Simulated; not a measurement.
# Changing one interface of CoSi2/GaP/NiSi2, part 4 of 7

Aim: how does a layer inserted at one face change the conductance of CoSi2/GaP/NiSi2? The lower electrode is CoSi2 fluorite(111) turned by 180 degrees (type B), the upper one NiSi2 fluorite(111); the barrier is GaP zinc blende(111) (whole bilayers). In the first transport cell, after relaxation, the nearest pair of electrode and barrier is Si–P at 2.30 Å, along the normal, at the lower face and Si–Ga at 2.47 Å, along the normal, at the upper one. Added layers are forced onto the same net, whatever their own spacing. All share a net of side 3.843 Å, which strains the lower electrode by +1.4 %, the upper one by +0.1 % and the barrier by -1.4 %, against typed lattice constants near PBE's. The first steps treat the bulk electrodes alone.

PBE DFT, plane waves, PAW files (the session's first sound run).

So far, transmission at the Fermi level (a spin, zone mean): step 5 (transmission over a wide range of energy, inserted clean …) 0.0569. Also channels of the lower lead: step 5 1.27.

## 6. Conductance on a fine mesh, inserted clean, atomic planes in the barrier 6

Level of this step: PBE DFT, plane waves, PAW files; ballistic transmission by layer matching between semi-infinite leads.

The conductance needs T(E) within ten thermal energies of the Fermi level, on steps under 1.5 kT, and a finer mesh (24×24), since the current can rest on few wavevectors.

The input, input.yaml:

```yaml
crystal:
  lattice:
    - [3.843, 0.0, 0.0]
    - [-1.9215, 3.3281356267, 0.0]
    - [0.0, 0.0, 76.645528094]
  atoms:
    - { symbol: Co, position: [0.33333333, 0.66666667, 0.0913295293] }
    - { symbol: Si, position: [0.0, 0.0, 0.1010485842] }
    - { symbol: Si, position: [0.33333333, 0.66666667, 0.1215878504] }
    - { symbol: Co, position: [0.0, 0.0, 0.1313069054] }
    - { symbol: Si, position: [0.66666667, 0.33333333, 0.1410259604] }
    - { symbol: Si, position: [0.0, 0.0, 0.1615652266] }
    - { symbol: Co, position: [0.66666667, 0.33333333, 0.1712842816] }
    - { symbol: Si, position: [0.33333333, 0.66666667, 0.1810033366] }
    - { symbol: Si, position: [0.66666667, 0.33333333, 0.2015426028] }
    - { symbol: Co, position: [0.33333333, 0.66666667, 0.2112616578] }
    - { symbol: Si, position: [0.0, 0.0, 0.2209807128] }
    - { symbol: Si, position: [0.33333333, 0.66666667, 0.241519979] }
    - { symbol: Co, position: [0.0, 0.0, 0.251239034] }
    - { symbol: Si, position: [0.66666667, 0.33333333, 0.260958089] }
    - { symbol: Si, position: [0.0, 0.0, 0.2814973552] }
    - { symbol: Co, position: [0.66666667, 0.33333333, 0.2912164102] }
    - { symbol: Si, position: [0.33333333, 0.66666667, 0.3009354652] }
    - { symbol: Si, position: [0.66666667, 0.33333333, 0.3214747314] }
    - { symbol: Co, position: [0.33333333, 0.66666667, 0.3311937864] }
    - { symbol: Si, position: [0.0, 0.0, 0.3409128414] }
    - { symbol: Si, position: [0.33333333, 0.66666667, 0.3614521076] }
    - { symbol: Co, position: [0.0, 0.0, 0.3711711626] }
    - { symbol: Si, position: [0.66666667, 0.33333333, 0.3808902176] }
    - { symbol: Si, position: [0.0, 0.0, 0.4014294837] }
    - { symbol: Co, position: [0.66666667, 0.33333333, 0.4111485387] }
    - { symbol: Si, position: [0.33333333, 0.66666667, 0.422523824] }
    - { symbol: P, position: [0.33333333, 0.66666667, 0.4525278368] }
    - { symbol: Ga, position: [0.66666667, 0.33333333, 0.4632797214] }
    - { symbol: P, position: [0.66666667, 0.33333333, 0.4943531393] }
    - { symbol: Ga, position: [0.0, 0.0, 0.5050075734] }
    - { symbol: P, position: [0.0, 0.0, 0.5361086788] }
    - { symbol: Ga, position: [0.33333333, 0.66666667, 0.5467254376] }
    - { symbol: Si, position: [0.33333333, 0.66666667, 0.5789644504] }
    - { symbol: Ni, position: [0.66666667, 0.33333333, 0.5891642917] }
    - { symbol: Si, position: [0.0, 0.0, 0.599591183] }
    - { symbol: Si, position: [0.66666667, 0.33333333, 0.6199790342] }
    - { symbol: Ni, position: [0.0, 0.0, 0.6304059255] }
    - { symbol: Si, position: [0.33333333, 0.66666667, 0.6408328168] }
    - { symbol: Si, position: [0.0, 0.0, 0.661220668] }
    - { symbol: Ni, position: [0.33333333, 0.66666667, 0.6716475593] }
    - { symbol: Si, position: [0.66666667, 0.33333333, 0.6820744505] }
    - { symbol: Si, position: [0.33333333, 0.66666667, 0.7024623018] }
    - { symbol: Ni, position: [0.66666667, 0.33333333, 0.7128891931] }
    - { symbol: Si, position: [0.0, 0.0, 0.7233160843] }
    - { symbol: Si, position: [0.66666667, 0.33333333, 0.7437039356] }
    - { symbol: Ni, position: [0.0, 0.0, 0.7541308269] }
    - { symbol: Si, position: [0.33333333, 0.66666667, 0.7645577181] }
    - { symbol: Si, position: [0.0, 0.0, 0.7849455694] }
    - { symbol: Ni, position: [0.33333333, 0.66666667, 0.7953724606] }
    - { symbol: Si, position: [0.66666667, 0.33333333, 0.8057993519] }
    - { symbol: Si, position: [0.33333333, 0.66666667, 0.8261872032] }
    - { symbol: Ni, position: [0.66666667, 0.33333333, 0.8366140944] }
    - { symbol: Si, position: [0.0, 0.0, 0.8470409857] }
    - { symbol: Si, position: [0.66666667, 0.33333333, 0.867428837] }
    - { symbol: Ni, position: [0.0, 0.0, 0.8778557282] }
    - { symbol: Si, position: [0.33333333, 0.66666667, 0.8882826195] }
    - { symbol: Si, position: [0.0, 0.0, 0.9086704707] }
kpoints:
  mp_grid: { grid: [8, 8, 1] }
scf:
  occupations: { method: fermi_dirac, width: 0.1 }
  max_iter: 150
hamiltonian:
  xc: pbe
output:
  transmission:
    kmesh: [24, 24]
    e_range: [-0.26, 0.27]
    de: 0.0375
    leads: [[11, 14], [43, 46]]
```

Run with:

```sh
dft run input.yaml --threads 8 --pin off --max-ram 24576MiB --backend cpu --events-out ev --progress --plain --runs-dir out
```

Numbers of over 12 decimals in the logs are rounded to 6 here.

What it wrote:

```text
[...]
Crystal: 57 atoms, lattice volume = 980.298 Å³
Basis set: ecut = 420 eV, 19073 PW (Γ)
Bands: 301, of which v1, the nominal top of the filled ones, is band 244 counted from 1 (243 counted from 0)
Symmetry: 6 space group operations
[...]
k-points: 10 of 64 (time reversal used)
[...]
SCF iter   1: F=—  HF=-128105.769392 eV  |F-HF|=—  |Δ(HF+E_count)|=         —  Δρ=1.22e-2  dr2=8.44e1  ethr=1.77e-3  ⟨swp⟩=8.7  Hψ=15630  notcnv=0  defer=117
[...]
SCF iter  12: F=-128105.471080 eV  HF=-128105.471080 eV  |F-HF|=2.01e-8  |Δ(HF+E_count)|=   2.96e-7  Δρ=2.00e-6  dr2=6.52e-8  ethr=2.05e-11  ⟨swp⟩=17.2  Hψ=14369  notcnv=0
SCF 1 converged in 12 iterations: F = -128105.471080 eV  dr2 = 6.52e-8
[...]
transmission: 350 of 3477 steps passed
transmission: 700 of 3477 steps passed
[...]
transmission: 3477 of 3477 steps passed
SCF converged after 12 iterations
Free energy (F): -128105.471080 eV
[...]
Internal energy: -128104.805393 eV  (E = F + TS)
E sigma→0 (E₀):  -128105.138236 eV
Entropy (-TS):   -0.665687 eV (-11.679 meV/atom)
Fermi energy:    8.816918 eV
[...]
--- Band table (eV; the first three rows and the last of 10) ---
  k-point 0: bands = [... 240 lower, 10.0381, 10.0790, 10.2261, 10.2749, 10.2749, 10.2917, 10.4342, 10.4523, ... 53 higher]
  k-point 1: bands = [... 240 lower, 9.6593, 9.6948, 9.7841, 9.7931, 9.8432, 9.9365, 9.9679, 10.1162, ... 53 higher]
  k-point 2: bands = [... 240 lower, 8.9014, 8.9090, 8.9709, 8.9785, 9.1181, 9.3116, 9.3276, 9.4430, ... 53 higher]
  k-point 9: bands = [... 240 lower, 7.9974, 8.1424, 8.2300, 8.2651, 8.3272, 8.3432, 8.3758, 8.4441, ... 53 higher]
--- Transmission ---
  basis      : 109 plane waves across, 57 finite elements along
  points     : 61, standing for a mesh of 24 x 24
  filling    : by the input's occupations and mesh, since the crystals that have channels conduct as metals do. If one of these is a semiconductor, that mesh has misplaced its level
[...]
filled         : 15.2 meV over the level at which it is neutral
    channels       : 1.369792e0 a spin
    conductance    : 8.0438e14 S/m² at 300 K; may be off by some 0.0 % by where its bands' edges are placed, 4.3 % from the k-mesh, 1.0 % from the distance to neutral
    slowest decay  : 0.1107 /Å at (0.4167, 0.0833)
[...]
filled         : 17.0 meV under the level at which it is neutral
    channels       : 1.060764e0 a spin
[...]
slowest decay  : 0.0354 /Å at (0.2083, 0.1667)
  junction   : crystal 0 to crystal 1, 20.79 to 56.22 Å
    transmission   : 4.691160e-2 a spin
    conductance    : 2.9210e13 S/m² at 300 K (3.3166e13 on every other point, 2.9408e13 on every other energy)
    error estimate : 0.7 % from the energy spacing and 0.0 % from band edges of the leads and from resonances (wavevectors taken as independent; lower de), 15.0 % from the k-mesh, 11.0 % from the steps of its leads' Hamiltonians or their offsets (lay more layers), 0.8 % from the distance to neutral
    resistance     : 3.2819e-2 Ω µm² beyond half of each lead's own
```

Elapsed: 4.4 min, on 8 threads of Arm Neoverse V2, shared host; peak memory 10 GiB; 29 min of CPU time.

Numbers from this step:

- transmission at the Fermi level (a spin, zone mean): 0.04691
- channels of the lower lead: 1.370
- channels of the upper lead: 1.061
- ballistic conductance of the lower lead: 8.04e14 S/m²
- ballistic conductance of the upper lead: 6.29e14 S/m²
- junction conductance: 2.92e13 S/m²
- error estimates by source, in the log's order: 0.7, 0, 15, 11, 0.8 %
- resistance-area product beyond the leads: 0.03282 Ω um²

One spin. Transmission, zone mean against energy, zero at the Fermi level:

```csv
energy (eV),"transmission, zone mean"
-0.260,0.0433
-0.223,0.0475
-0.185,0.0466
-0.147,0.0533
-0.110,0.0527
-0.072,0.0503
-0.035,0.0492
0.003,0.0469
0.040,0.0461
0.077,0.0516
0.115,0.0510
0.152,0.0487
0.190,0.0490
0.228,0.0546
0.265,0.0511
```

One spin. Open channels, zone mean against energy, zero at the Fermi level:

```
energy (eV)  lower lead  upper lead
     -0.260        1.60       0.842
     -0.223        1.55       0.852
     -0.185        1.45       0.894
     -0.147        1.45       0.967
     -0.110        1.42        1.01
     -0.072        1.35        1.01
     -0.035        1.35        1.03
      0.003        1.37        1.06
      0.040        1.26        1.06
      0.077        1.23        1.08
      0.115        1.21        1.15
      0.152        1.20        1.15
      0.190        1.20        1.19
      0.228        1.18        1.26
      0.265        1.12        1.28
```

Transmission over k1 and k2. At 0.0025 eV from the Fermi level.

Ten even steps from '_' (0.000) to '@' (0.465):
```
________________________________________________
________________________________________________
________________________________________________
________--..__________..--______________________
________....____________....____________________
________________......__________________________
______________--==____==--______________________
____________..==--==**==--==..__________________
____________..__====****====__..________________
____________..__****@@@@@@****__..______________
________..____====**@@____@@**====____..________
________--..__----==@@______@@==----__..--______
__________..____====**@@____@@**====____..______
________________..__****@@@@@@****__..__________
__________________..__====****====__..__________
____________________..==--==**==--==..__________
________________________--==____==--____________
____________________________......______________
______________________....____________....______
________________________--..__________..--______
________________________________________________
________________________________________________
________________________________________________
________________________________________________
```
Columns: k1 (b1) from -0.5 to 0.458; rows upwards: k2 (b2) from -0.5 to 0.458.

G = 2.9e13 S/m² (1/G = 0.0342 Ω µm²). The largest error estimate is 15 %, from the mesh across the current. In the worse lead the potential repeats within 11 meV, which the program lets pass, though it still puts 11 % of error on the junction's conductance through them. By hand, Landauer's formula with T at one energy: G = (e²/h) ΣT / A = 3.874e-5 S × 0.0938 / 12.79 Å² = 2.8e13 S/m², with T summed over both spins. The printed value averages T over the Fermi window and is 1.0 times this.

## 7. Relaxing the interfaces, 15 atoms, inserted 1 monolayer of Al at the left face

This step: PBE DFT, plane waves, PAW files.

System of this step: CoSi2/1 monolayer of Al/GaP/NiSi2. The cell holds 15 atoms: 6 Si, 1 Co, 1 Al, 3 P, 3 Ga and 1 Ni. Cell: a = 3.843 Å, b = 3.843 Å, c = 35.233 Å, α = 90.0°, β = 90.0°, γ = 120.0°. Vacuum lies along c.

The new interface needs a relaxation of its own, since bond lengths at the faces set the dipole and the overlap. A short slab in vacuum serves: only the barrier and the layers next to it are taken over, and later cells can add or drop layers in the barrier's middle. The dipole correction removes the field that unlike faces would set up across the vacuum.

The input, input.yaml:

```yaml
crystal:
  lattice:
    - [3.843, 0.0, 0.0]
    - [-1.9215, 3.3281356267, 0.0]
    - [0.0, 0.0, 35.2334817511]
  atoms:
    - { symbol: Si, position: [0.66666667, 0.33333333, 0.227056754] }
    - { symbol: Si, position: [0.0, 0.0, 0.2705432057] }
    - { symbol: Co, position: [0.66666667, 0.33333333, 0.2922864315] }
    - { symbol: Si, position: [0.33333333, 0.66666667, 0.3140296573] }
    - { symbol: Al, position: [0.66666667, 0.33333333, 0.345249961] }
    - { symbol: P, position: [0.66666667, 0.33333333, 0.4113802406] }
    - { symbol: Ga, position: [0.0, 0.0, 0.4341681001] }
    - { symbol: P, position: [0.0, 0.0, 0.5025316784] }
    - { symbol: Ga, position: [0.33333333, 0.66666667, 0.5253195378] }
    - { symbol: P, position: [0.33333333, 0.66666667, 0.5936831161] }
    - { symbol: Ga, position: [0.66666667, 0.33333333, 0.6164709756] }
    - { symbol: Si, position: [0.66666667, 0.33333333, 0.6840203599] }
    - { symbol: Ni, position: [0.0, 0.0, 0.7062510814] }
    - { symbol: Si, position: [0.33333333, 0.66666667, 0.7284818029] }
    - { symbol: Si, position: [0.0, 0.0, 0.772943246] }
kpoints:
  mp_grid: { grid: [8, 8, 1] }
scf:
  occupations: { method: fermi_dirac, width: 0.1 }
  max_iter: 150
hamiltonian:
  xc: pbe
efield:
  axis: 3
  dipole_correction: true
relax:
  f_tol: 0.04
  max_steps: 60
output:
  forces: true
```

What it wrote:

```text
[...]
Crystal: 15 atoms, lattice volume = 450.637 Å³
Basis set: ecut = 420 eV, 8745 PW (Γ), exchange–correlation on 54×54×480 points (8 copies of the dense FFT grid, shifted against one another)
Bands: 73, of which v1, the nominal top of the filled ones, is band 58 counted from 1 (57 counted from 0)
Symmetry: 6 space group operations
[...]
k-points: 10 of 64 (time reversal used)
[...]
SCF iter   1: F=—  HF=-28934.099675 eV  |F-HF|=—  |Δ(HF+E_count)|=         —  Δρ=3.61e-3  dr2=8.87e-1  ethr=1.77e-3  p=-0.017 e·Å  D=-6.92e-3 V/Å  ΔV_dip=0.24 eV  dr2_dipole=1.01e0  V_vac-E_F(+/−)=4.83/4.59 eV  ⟨swp⟩=10.1  Hψ=3778  notcnv=0  defer=13
[...]
SCF iter   7: F=-28934.080163 eV  HF=-28934.080197 eV  |F-HF|=3.37e-5  |Δ(HF+E_count)|=   2.13e-5  Δρ=5.49e-5  dr2=3.55e-5  ethr=3.45e-8  p=0.004 e·Å  D=1.51e-3 V/Å  ΔV_dip=-0.05 eV  dr2_dipole=3.36e-6  V_vac-E_F(+/−)=5.11/5.16 eV  ⟨swp⟩=3.4  Hψ=3128  notcnv=0
SCF 1 converged in 7 iterations: F = -28934.080163 eV  dr2 = 3.55e-5
[...]
relax step   1: F+E_penalty+E_count = -28934.08016333 eV  Δ(F+E_penalty+E_count) = +0.000e0 eV  max|allowed force component| = 8.064e0 eV/Å  Δτ_max = 0.0000 Å  (7 SCF iters, dr2 threshold 4.00e-5 eV, accepted)
[...]
SCF iter   9: F=-28935.254118 eV  HF=-28935.254130 eV  |F-HF|=1.24e-5  |Δ(HF+E_count)|=   7.91e-7  Δρ=5.70e-5  dr2=1.40e-5  ethr=8.62e-8  p=0.007 e·Å  D=2.66e-3 V/Å  ΔV_dip=-0.09 eV  dr2_dipole=1.22e-6  V_vac-E_F(+/−)=5.13/5.23 eV  ⟨swp⟩=3.1  Hψ=2482  notcnv=0
SCF 2 converged in 9 iterations: F = -28935.254118 eV  dr2 = 1.40e-5
[...]
relax step   2: F+E_penalty+E_count = -28935.25411761 eV  Δ(F+E_penalty+E_count) = -1.174e0 eV  max|allowed force component| = 2.854e0 eV/Å  Δτ_max = 0.1925 Å  (9 SCF iters, dr2 threshold 1.00e-4 eV, accepted)
[...]
SCF iter   8: F=-28935.502142 eV  HF=-28935.502179 eV  |F-HF|=3.79e-5  |Δ(HF+E_count)|=   3.87e-5  Δρ=7.64e-5  dr2=4.59e-5  ethr=8.62e-8  p=0.007 e·Å  D=2.81e-3 V/Å  ΔV_dip=-0.10 eV  dr2_dipole=8.98e-8  V_vac-E_F(+/−)=5.18/5.28 eV  ⟨swp⟩=3.4  Hψ=2875  notcnv=0
SCF 3 converged in 8 iterations: F = -28935.502142 eV  dr2 = 4.59e-5
relax step   3: F+E_penalty+E_count = -28935.50214150 eV  Δ(F+E_penalty+E_count) = -2.480e-1 eV  max|allowed force component| = 1.123e0 eV/Å  Δτ_max = 0.2000 Å  (8 SCF iters, dr2 threshold 1.00e-4 eV, accepted)
[...]
relax step   4: F+E_penalty+E_count = -28935.56770923 eV  Δ(F+E_penalty+E_count) = -6.557e-2 eV  max|allowed force component| = 2.198e-1 eV/Å  Δτ_max = 0.0824 Å  (7 SCF iters, dr2 threshold 1.00e-4 eV, accepted)
[...]
relax step   5: F+E_penalty+E_count = -28935.57051136 eV  Δ(F+E_penalty+E_count) = -2.802e-3 eV  max|allowed force component| = 7.579e-2 eV/Å  Δτ_max = 0.0352 Å  (6 SCF iters, dr2 threshold 3.02e-6 eV, accepted)
SCF iter   1: F=—  HF=-28935.572591 eV  |F-HF|=—  |Δ(HF+E_count)|=         —  Δρ=5.83e-4  dr2=8.19e-3  ethr=4.75e-5  p=0.009 e·Å  D=3.72e-3 V/Å  ΔV_dip=-0.13 eV  dr2_dipole=3.01e-3  V_vac-E_F(+/−)=5.17/5.30 eV  ⟨swp⟩=2.2  Hψ=1381  notcnv=0  defer=21
[...]
SCF iter   9: F=-28935.572155 eV  HF=-28935.572155 eV  |F-HF|=6.36e-8  |Δ(HF+E_count)|=   2.20e-7  Δρ=1.86e-6  dr2=3.40e-8  ethr=8.62e-11  p=0.009 e·Å  D=3.57e-3 V/Å  ΔV_dip=-0.13 eV  dr2_dipole=7.12e-9  V_vac-E_F(+/−)=5.17/5.30 eV  ⟨swp⟩=4.2  Hψ=2500  notcnv=0
SCF 6 converged in 9 iterations: F = -28935.572155 eV  dr2 = 3.40e-8
relax step   6: F+E_penalty+E_count = -28935.57215524 eV  Δ(F+E_penalty+E_count) = -1.644e-3 eV  max|allowed force component| = 1.055e-2 eV/Å  Δτ_max = 0.0205 Å  (9 SCF iters, accepted)
SCF converged after 9 iterations
Free energy (F): -28935.572155 eV
[...]
Internal energy: -28935.374749 eV  (E = F + TS)
E sigma→0 (E₀):  -28935.473452 eV
Entropy (-TS):   -0.197407 eV (-13.160 meV/atom)
Fermi energy:    2.911257 eV
Dipole field:    D = 0.003643 V/Å  (p = 0.009072 e·Å, saw-weighted, corrected)
Work function:   Φ+ = 5.1712 eV   Φ− = 5.2995 eV
[...]
--- Forces (eV/Å), atoms counted from 1 ---
  atom   1  Si     0.00000000     0.00000000    -0.00968249
  atom   2  Si    -0.00000000     0.00000000     0.00245236
  atom   3  Co    -0.00000000    -0.00000000     0.01054773
  atom   4  Si     0.00000000    -0.00000000    -0.00793455
  atom   5  Al     0.00000000     0.00000000     0.00967114
  atom   6  P      0.00000000    -0.00000000    -0.00835803
  atom   7  Ga     0.00000000     0.00000000    -0.00270904
  atom   8  P      0.00000000    -0.00000000     0.00360698
  atom   9  Ga     0.00000000     0.00000000    -0.00248770
  atom  10  P      0.00000000    -0.00000000     0.00406290
  atom  11  Ga     0.00000000     0.00000000    -0.00235806
  atom  12  Si     0.00000000     0.00000000     0.00437504
  atom  13  Ni    -0.00000000    -0.00000000    -0.00065136
  atom  14  Si    -0.00000000     0.00000000     0.00133944
  atom  15  Si     0.00000000    -0.00000000    -0.00186933
  max |Σ_I F_I| component: 5.03e-6 eV/Å
--- Relaxed structure (6 steps of the walk, 6 accepted, 0 SCFs on fresh bases) ---
  F+E_penalty+E_count = -28935.57215524 eV   max|allowed force component| = 1.055e-2 eV/Å
  atoms:
    - { symbol: Si, position: [0.666667, 0.333333, 0.217791] }
[...]
- { symbol: Co, position: [0.666667, 0.333333, 0.282573] }
    - { symbol: Si, position: [0.333333, 0.666667, 0.305516] }
    - { symbol: Al, position: [0.666667, 0.333333, 0.347690] }
    - { symbol: P, position: [0.666667, 0.333333, 0.414052] }
    - { symbol: Ga, position: [-2.899971621748302e-17, -1.727013594320899e-17, 0.437826] }
    - { symbol: P, position: [-3.0699783464873024e-17, -1.727013594320899e-17, 0.505067] }
    - { symbol: Ga, position: [0.333333, 0.666667, 0.528556] }
    - { symbol: P, position: [0.333333, 0.666667, 0.595837] }
    - { symbol: Ga, position: [0.666667, 0.333333, 0.619285] }
    - { symbol: Si, position: [0.666667, 0.333333, 0.689127] }
    - { symbol: Ni, position: [-2.6210467875978007e-17, -1.7270135943209e-17, 0.711751] }
    - { symbol: Si, position: [0.333333, 0.666667, 0.734976] }
[...]
```

Elapsed: 22 s, on 8 threads; peak memory 1.6 GiB; 2.8 min of CPU time.

Relaxation path:

```csv
step,energy less that of the first step (eV),largest force component (eV/Å)
1,0.0000,8.0644
2,-1.1740,2.8538
3,-1.4220,1.1225
4,-1.4875,0.2198
5,-1.4903,0.0758
6,-1.4920,0.0105
```

Forces are held to the 6 operations that the run works with; a distortion that breaks them can't arise in this run.

The atoms that moved most (Å):

```csv
atom,dx,dy,dz,length
Si2,0.000,0.000,-0.464,0.464
Co3,0.000,0.000,-0.342,0.342
Si1,0.000,0.000,-0.326,0.326
Si4,0.000,0.000,-0.300,0.300
Si14,0.000,0.000,0.229,0.229
Ni13,0.000,0.000,0.194,0.194
Si12,0.000,0.000,0.180,0.180
Si15,0.000,0.000,0.143,0.143
```

Numbers from this step:

```yaml
free_energy: -28935.5722 eV
fermi_energy: 2.911 eV
work_function_upper_face: 5.171 eV
work_function_lower_face: 5.300 eV
dipole_moment: 0.009072 e·Å
dipole_field: 0.003643 V/Å
```

The largest force component on a free atom ends at 0.011 eV/Å. The work functions of the outer faces are 5.30 and 5.17 eV.

(Part 4 of 7 ends here.)

[Logs are printed without paths, hosts, clocks, repeated set-up lines and the standing remarks that a program may print on its own settings, such as how far it seeks lower states.]

[Hosts, paths, dates, database ids (printed as entryN), source tags and the programs' standing remarks are cut or masked in the printed files.]
